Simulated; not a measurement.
# How the conductance of Ag/AlN/Ag changes with thickness, part 3 of 3

How fast does the current through Ag/AlN/Ag fall with each added layer? Both electrodes are Ag fcc(001); the barrier is AlN rock salt(001) (non-polar). In the first transport cell, after relaxation, the nearest pair of electrode and barrier is Ag–N at 2.61 Å, along the normal, at the lower face and Ag–N at 2.61 Å, along the normal, at the upper one. All share a net of side 2.878 Å, which strains the lower electrode by -1.9 % and the barrier by +0.0 %, against typed lattice constants near PBE's. The first steps treat the bulk electrodes alone.

PBE DFT, plane waves, PAW files (the session's first sound run).

So far. Step 9 (Conductance on a fine mesh, atomic planes in the …): G = 6.3e10 S/m² (1/G = 15.8 Ω µm²), 0.20 times the step before of this kind. The largest error estimate is 25 %, from the mesh across the current. In the worse lead the potential repeats within 21 meV, which the program lets pass. Step 11 (Decay with thickness): From the end points alone, β = ln(5.88e+13 / 6.34e+10) / 8.14 Å = 6.83 / 8.14 Å = 0.84 Å⁻¹.

### Step 12. The same cell, other settings, 24 atoms

This step: PBE DFT, plane waves, PAW files; ballistic transmission by layer matching between semi-infinite leads; changed: output.transmission.e_range = [1, -1].

System of this step: Ag/AlN/Ag. The cell holds 24 atoms: 16 Ag, 4 N and 4 Al. Its edges and angles: a = 2.878 Å, b = 2.878 Å, c = 54.980 Å, α = 90.0°, β = 90.0°, γ = 90.0°. Regions: left electrode, 8 atoms (8 Ag); barrier, 8 atoms (4 N and 4 Al); right electrode, 8 atoms (8 Ag). Vacuum lies along c.

The setting was drawn as a possible misstep, on purpose. Where the input is shown as a difference, that is against the step before, not the twin.

Input file input.yaml:

```yaml
crystal:
  lattice:
    - [2.878, 0.0, 0.0]
    - [0.0, 2.878, 0.0]
    - [0.0, 0.0, 54.980002092]
  atoms:
    - { symbol: Ag, position: [0.5, 0.5, 0.1273190203] }
    - { symbol: Ag, position: [0.0, 0.0, 0.1659049608] }
    - { symbol: Ag, position: [0.5, 0.5, 0.2044909014] }
    - { symbol: Ag, position: [0.0, 0.0, 0.2430768419] }
    - { symbol: Ag, position: [0.5, 0.5, 0.2816627825] }
    - { symbol: Ag, position: [0.0, 0.0, 0.3202487231] }
    - { symbol: Ag, position: [0.5, 0.5, 0.3588346636] }
    - { symbol: Ag, position: [0.0, 0.0, 0.3966532477] }
    - { symbol: "N", position: [0.0, 0.0, 0.4441733532] }
    - { symbol: Al, position: [0.5, 0.5, 0.4443403123] }
    - { symbol: "N", position: [0.5, 0.5, 0.4814875209] }
    - { symbol: Al, position: [0.0, 0.0, 0.4814981093] }
    - { symbol: "N", position: [0.0, 0.0, 0.5185124399] }
    - { symbol: Al, position: [0.5, 0.5, 0.5185018284] }
    - { symbol: "N", position: [0.5, 0.5, 0.5558266118] }
    - { symbol: Al, position: [0.0, 0.0, 0.5556596398] }
    - { symbol: Ag, position: [0.5, 0.5, 0.6033467519] }
    - { symbol: Ag, position: [0.0, 0.0, 0.6411653364] }
    - { symbol: Ag, position: [0.5, 0.5, 0.6797512769] }
    - { symbol: Ag, position: [0.0, 0.0, 0.7183372175] }
    - { symbol: Ag, position: [0.5, 0.5, 0.7569231581] }
    - { symbol: Ag, position: [0.0, 0.0, 0.7955090986] }
    - { symbol: Ag, position: [0.5, 0.5, 0.8340950392] }
    - { symbol: Ag, position: [0.0, 0.0, 0.8726809797] }
kpoints:
  mp_grid: { grid: [10, 10, 1] }
scf:
  occupations: { method: fermi_dirac, width: 0.1 }
  max_iter: 150
hamiltonian:
  xc: pbe
output:
  transmission:
    kmesh: [12, 12]
    e_range: [1, -1]
    de: 0.1
    leads: [[3, 4], [20, 21]]
  dos: { projected: true, e_range: [-6, 5], de: 0.05 }
  write_potential: true
  write_density: true
  volumetric_format: npy
```

Launch:

```
$ dft run input.yaml --threads 4 --pin off --max-ram 10240MiB --backend cpu --events-out ev --progress --plain --runs-dir out
```

Elapsed: 0.04 s, on 4 threads of Arm Neoverse V2, shared host; peak memory 0.075 GiB.

The input was rejected at the start.

The program's message: “Error: invalid value for `output.transmission.e_range`: [1, -1] eV must be finite with min < max”

The change that led to it: output.transmission.e_range = [1, -1].

### Step 13. A check of the settings, 20 atoms

This step: PBE DFT, plane waves, PAW files; ballistic transmission by layer matching between semi-infinite leads; changed: total_charge = 6.

System of this step: Ag/AlN/Ag. The cell holds 20 atoms: 16 Ag, 2 N and 2 Al. Cell: a = 2.878 Å, b = 2.878 Å, c = 50.910 Å, α = 90.0°, β = 90.0°, γ = 90.0°. Regions: left electrode, 8 atoms (8 Ag); barrier, 4 atoms (2 N and 2 Al); right electrode, 8 atoms (8 Ag). Vacuum lies along c. The cell carries charge +6.

This run repeats an earlier one, its twin (the conductance run, 2 atomic planes between the electrodes), with one setting changed (total_charge; files written aside). The setting was drawn as a possible misstep, on purpose. Where the input is shown as a difference, that is against the step before, not the twin.

Input file input.yaml:

```yaml
crystal:
  lattice:
    - [2.878, 0.0, 0.0]
    - [0.0, 2.878, 0.0]
    - [0.0, 0.0, 50.9099074126]
  atoms:
    - { symbol: Ag, position: [0.5, 0.5, 0.1374977947] }
    - { symbol: Ag, position: [0.0, 0.0, 0.1791685657] }
    - { symbol: Ag, position: [0.5, 0.5, 0.2208393367] }
    - { symbol: Ag, position: [0.0, 0.0, 0.2625101077] }
    - { symbol: Ag, position: [0.5, 0.5, 0.3041808787] }
    - { symbol: Ag, position: [0.0, 0.0, 0.3458516497] }
    - { symbol: Ag, position: [0.5, 0.5, 0.3875224207] }
    - { symbol: Ag, position: [0.0, 0.0, 0.4283644874] }
    - { symbol: "N", position: [0.0, 0.0, 0.479683683] }
    - { symbol: Al, position: [0.5, 0.5, 0.4798639899] }
    - { symbol: "N", position: [0.5, 0.5, 0.5203162792] }
    - { symbol: Al, position: [0.0, 0.0, 0.5201359583] }
    - { symbol: Ag, position: [0.5, 0.5, 0.5716355122] }
    - { symbol: Ag, position: [0.0, 0.0, 0.6124775793] }
    - { symbol: Ag, position: [0.5, 0.5, 0.6541483503] }
    - { symbol: Ag, position: [0.0, 0.0, 0.6958191213] }
    - { symbol: Ag, position: [0.5, 0.5, 0.7374898923] }
    - { symbol: Ag, position: [0.0, 0.0, 0.7791606633] }
    - { symbol: Ag, position: [0.5, 0.5, 0.8208314343] }
    - { symbol: Ag, position: [0.0, 0.0, 0.8625022053] }
kpoints:
  mp_grid: { grid: [10, 10, 1] }
scf:
  occupations: { method: fermi_dirac, width: 0.1 }
  max_iter: 150
hamiltonian:
  xc: pbe
output:
  transmission:
    kmesh: [28, 28]
    e_range: [-0.26, 0.27]
    de: 0.0375
    leads: [[3, 4], [16, 17]]
total_charge: 6
```

It took 10 min on 4 threads; peak memory 8.8 GiB.

The run was cut off at the time limit after its SCF cycle had converged; no result of it is taken.

The fault put into the input: a charge that the system can't hold (total_charge = 6).

### Step 14. What came out

| Item | Value |
| --- | --- |
| 1/G at 7.29 Å gap | 0.0170 Ω um² |
| 1/G at 15.4 Å gap | 15.8 Ω um² |
| decay constant β | 0.85 Å⁻¹ |

In words: A fit of ln G against d gives β = 0.85 Å⁻¹, and step by step the slopes are 0.79, 0.90, 0.88 and 0.79 Å⁻¹. They agree within a fifth, so G falls as one exponential, by a factor of ten every 2.7 Å. At the Fermi level the layers of the barrier in the wide-window run (4 planes) hold from 0.015 to 0.082 states an eV and atom. A semilocal functional narrows gaps, which tends to make the decay too slow. The program's largest error estimate on these conductances is 25 %, from the mesh across the current, in the run that gave 6.3e10 S/m². No spin-orbit coupling, phonons, disorder or image charges enter; the interfaces are ordered, one cell wide and lattice-matched by strain. Semilocal gaps are too small, which can bring a band edge of the barrier nearer to the Fermi level than it is.

[Logs are printed without paths, hosts, clocks, repeated set-up lines and the standing remarks that a program may print on its own settings, such as how far it seeks lower states.]

[Hosts, paths, dates, database ids (printed as entryN), source tags and the programs' standing remarks are cut or masked in the printed files.]
